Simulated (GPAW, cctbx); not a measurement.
# How far are the atoms of TiTl2 from free atoms?

Aim: compute the bonding part of the density of TiTl2, find which reflections carry it, and see how it biases an ordinary refinement.

The cell comes from substitution in a known structure type and wasn't matched to any measured phase. All numbers below are calculated.

### 1. Relax the structure

The density hangs on the geometry, so cell and atoms are relaxed first, with the symmetry held. The cutoff is set higher than for the density because stress converges slowly with plane waves.

Settings: GPAW 26.7.0, PBE, 570 eV, 4×4×4 k-points, Fermi–Dirac width 0.1 eV, BFGS to 0.03 eV/Å.

```text
cell
1.0
     0.000000000    4.213000000    4.213000000
     4.213000000    0.000000000    4.213000000
     4.213000000    4.213000000    0.000000000
Tl Ti
4 2
Direct
0.625000000 0.125000000 0.625000000
0.625000000 0.625000000 0.125000000
0.625000000 0.625000000 0.625000000
0.125000000 0.625000000 0.625000000
0.250000000 0.250000000 0.250000000
0.000000000 0.000000000 0.000000000
```

```console
$ OMP_NUM_THREADS=1 mpirun -n 4 gpaw python run.py > gpaw.log
```

```text
BFGS:    0      -19.376756        0.054398
BFGS:    1      -19.376699        0.052256
BFGS:    2      -19.375748        0.024190
cell  5.9385 5.9385 5.9385  60.00 60.00 60.00
volume 148.088 A^3, largest force 0.000 eV/A, largest stress 0.16 GPa
```

After 2 steps the volume has changed by -1.0 % and the energy by +0.001 eV; the largest stress left is 0.16 GPa. It took 39 s on 4 cores of Arm Neoverse V2 (shared host), peak memory 1.1 GiB.

Relaxed structure: Fd-3m (no. 227, origin choice 1), a = 8.3983 Å, b = 8.3983 Å, c = 8.3983 Å, α = 90.00°, β = 90.00°, γ = 90.00°.

```
atom  mult.    x    y    z
 Tl1     16  3/8  5/8  7/8
 Ti1      8  1/4  1/4  3/4
```

### 2. The all-electron density

X-rays see the whole electron density, so the PAW density is rebuilt with its core regions. Subtracting spherical free atoms from the same code cancels the cores and leaves the deformation density Δρ, the part due to bonding.

Settings: PBE, 450 eV, 5×5×5 k-points, Fermi–Dirac width 0.1 eV; primitive cell of 6 atoms.

```console
$ OMP_NUM_THREADS=1 mpirun -n 4 gpaw python run.py > gpaw.log
```

```text
|iter:   1|       0s |  -19.517487 | -0.20 |       |
|iter:   2|       0s |  -19.407705 | -1.89 | -1.42 |
|iter:   3|       1s |  -19.329354 | -1.33 | -1.46 |
...
|iter:  11|       8s |  -19.005776c| -5.94 | -4.08c|
|iter:  12|       9s |  -19.005778c| -6.96 | -4.83c|
|iter:  13|      10s |  -19.005779c| -7.47c| -5.23c|
```

```text
grid (60, 60, 60)  electrons 368.000  moved by bonding 1.125 e
deformation density beyond 0.5 A of the nuclei: max 0.199, min -0.195 e/A^3
atom        x       y       z   Voronoi charge  moment
Tl1    0.1250  0.6250  0.1250     -0.011       0.00
Tl2    0.1250  0.1250  0.6250     -0.011       0.00
Tl3    0.1250  0.1250  0.1250     -0.011       0.00
Tl4    0.6250  0.1250  0.1250     -0.011       0.00
Ti5    0.7500  0.7500  0.7500      0.022       0.00
Ti6    0.5000  0.5000  0.5000      0.022       0.00
mean inner potential of superposed free atoms 21.623 V
total magnetic moment 0.000 muB
```

Deformation density in a plane through the shortest contact of the Tl atom at the origin, in 0.01 e/Å³ (clipped at ±99); x from -1.6 to 4.6 Å, y from 2.4 down to -2.4 Å:

```text
  2   2   1   1   1  -2  -3   .   .  -3  -2   1   1   1   2   2
  1   1   1   1   2   0  -4  -2  -2  -4   0   2   1   1   1   1
  1   1   1   1   2   2   0  -3  -3   0   2   2   1   1   1   1
  1   1   1   0   0   1   2   1   1   2   1   0   0   1   1   1
  2   1  -1  -4  -4  -3   0   1   1   0  -3  -4  -4  -1   1   2
  2   1  -4  -1   .  -3  -3   1   1  -3  -3   .  -1  -4   1   2
  2   1  -3   .   .  -1  -4   1   1  -4  -1   .   .  -3   1   2
  2   1  -4  -2   .  -2  -3   2   2  -3  -2   .  -2  -4   1   2
  1   1   0  -4  -4  -4   0   2   2   0  -4  -4  -4   0   1   1
  1   1   2   1   0   0   1   1   1   1   0   0   1   2   1   1
 -3  -2   1   2   2   1   1   1   1   1   1   2   2   1  -2  -3
 -3  -2  -4   1   2   1   1   1   1   1   1   2   1  -4  -2  -3
  .   .  -4  -1   1   1   1   2   2   1   1   1  -1  -4   .   .
```

Atoms in or within 0.15 Å of the plane: Tl (0.0, 0.0), Tl (3.0, 0.0) Å. Dots mark points within about 0.45 Å of a nucleus; large values next to them are atomic features.

Hardly any net charge crosses the Voronoi midplanes, which need not mean no transfer: free-atom tails already reach into the neighbours' cells. Along the shortest contact from the Tl atom at the map's origin, Tl–Tl at 2.97 Å, Δρ is +0.02 e/Å³ at the midpoint: little piles up between the atoms, as is usual in a metallic crystal, which this run finds. Point values carry grid noise of about 0.01 e/Å³. The run needed 13 iterations, 16 s.

### 3. Structure factors

The Fourier components of Δρ, added to those of the free atoms, give the static X-ray structure factors; the Mott–Bethe relation turns them into the Fourier components V of the potential that fast electrons feel.

```text
static structure factors of the conventional cell: F in electrons, V (Mott-Bethe) in volts
   h  k  l      d  |F| table  |F| free   |F| DFT   change   |V| free  |V| DFT  change %
   1  1  1  4.8488   503.240   502.752   502.363   -0.390     3.783    3.854      1.9
   0  2  2  2.9692   136.271   135.953   135.525   -0.428     2.732    2.761      1.1
   1  3  1  2.5322   643.540   643.018   641.948   -1.069     6.422    6.475      0.8
   2  2  2  2.4244  1093.204  1092.740  1091.921   -0.819     9.244    9.282      0.4
   0  4  0  2.0996   932.694   932.529   931.703   -0.826     6.395    6.423      0.4
   1  3  3  1.9267   431.577   431.506   430.800   -0.705     2.644    2.664      0.8
   2  4  2  1.7143   107.346   107.186   107.406    0.220     1.565    1.560     -0.3
   3  3  3  1.6163   555.480   555.136   555.629    0.494     4.393    4.383     -0.2
   1  5  1  1.6163   555.480   555.136   555.155    0.019     4.393    4.392     -0.0
   0  4  4  1.4846  1030.995  1030.426  1031.049    0.623     7.531    7.521     -0.1
   1  5  3  1.4196   390.527   390.233   390.450    0.217     2.079    2.075     -0.2
   2  4  4  1.3997     0.000     0.000     0.086    0.086     0.000    0.001        -
   0  6  2  1.3279    90.798    90.882    90.571   -0.310     1.161    1.166      0.4
   3  5  3  1.2807   500.040   499.859   500.295    0.436     3.460    3.454     -0.2
```

The largest X-ray change among the ordinary reflections is -1.07 e on 131, 0.2 % of |F|. For electrons V goes as (Z − F)/g², so a change of F counts against Z − F, which is small at low angle and wherever the atoms' terms cancel: |V| of 111 moves by +1.9 % (3.78 to 3.85 V) against -0.1 % in |F|. 244 vanishes for spherical atoms and reaches 0.09 e through aspherical density alone. The last three rows still change by up to 0.44 e; the table stops while the angles are still low. The tabulated Hartree–Fock atoms differ from the free DFT atoms by up to 0.56 e, so the choice of reference atom matters too.

### 4. Which functional?

The same geometry is run with other functionals, to see whether the bonding signal is larger than the spread between approximations. Free atoms are LDA for LDA and PBE otherwise; meta-GGAs and hybrids keep PBE cores. Any other changed setting is in the row's label.

```
   run  ΔF 131 (e)  ΔF 040 (e)  ΔF 222 (e)  q(Tl) (e)  moved (e)     time
   PBE      -1.069      -0.826      -0.819     -0.011      1.125     16 s
   LDA      -1.003      -0.931      -0.859     -0.016      1.060     16 s
r2SCAN      -1.105      -0.493      -0.469     -0.024      1.265  1.8 min
```

At the base's settings ΔF(131) spans -1.105 to -1.003 e, a spread of 10 % of the PBE value; over the three listed reflections the spread is at most 53 %, so the sign holds and the size hangs on the functional. Times are from shared hosts.

### 5. What a spherical-atom refinement makes of it

Routine crystallography fits spherical atoms. To see the bias, intensities are simulated from tabulated atoms plus the DFT change ΔF, so that bonding alone can misfit (9234 reflections of the full sphere, merged to the counts below, to 0.4 Å, 1.5 % proportional noise plus counting noise, assumed isotropic U as listed, Δρ smeared by the mean U) and refined with cctbx over different ranges.

| range | data | R1 | GooF | U Tl1 (true 0.0041) | U Ti1 (true 0.0067) | largest shift (Å) | Δρ max, min (e/Å³) |
| --- | --- | --- | --- | --- | --- | --- | --- |
| all data | 270 | 0.0023 | 1.09 | 0.0041 | 0.0067 | 0.0000 | 0.49, -0.45 |
| low resolution, d > 0.84 | 39 | 0.0019 | 1.00 | 0.0042 | 0.0070 | 0.0000 | 0.22, -0.14 |
| high order, d < 0.75 | 220 | 0.0024 | 1.09 | 0.0041 | 0.0067 | 0.0000 | 0.36, -0.43 |
| occupancies free, d > 0.7 | 61 | 0.0020 | 1.05 | 0.0042 | 0.0070 | 0.0000 | 0.18, -0.20 |

With all data GooF is 1.09, so at this noise the bonding hardly shows; the top residual peak lies 0.57 Å from Ti and 3.00 Å from Tl. No U is off by more than 3 s.u. at low resolution. Symmetry fixes every coordinate, so the shifts are zero by construction. With Tl1 held at 1 and the scale free, the other occupancies refine to Ti1 1.000(0.003), within three s.u. of full. Reflections that vanish for spherical atoms get no phase and drop out of the difference map, which therefore understates the bond peaks.

### 6. Answer

Bonding moves 1.12 e in the primitive cell of TiTl2 and changes the ordinary structure factors of the conventional cell in the table above by at most 1.07 e (131, 0.2 %), and among reflections above 2 % of the strongest by up to 0.3 % (062); it gives 244, zero for spherical atoms, 0.09 e. The shortest bond, Tl–Tl, has Δρ = +0.02 e/Å³ at its midpoint, with no localised bond charge. At the base's settings ΔF(131) spans -1.105 to -1.003 e, a spread of 10 % of the PBE value; over the three listed reflections the spread is at most 53 %, so the sign holds and the size hangs on the functional. With all data GooF is 1.09, so at this noise the bonding hardly shows. Limits: static density, frozen cores, no spin–orbit coupling.

[Outputs are excerpts: Python notices, other lines and further rows are left out; steps that failed or that the build refused (PBEsol, TPSS) are not shown.]

[Logs are printed without paths, hosts, clocks, repeated set-up lines and the standing remarks that a program may print on its own settings, such as how far it seeks lower states.]
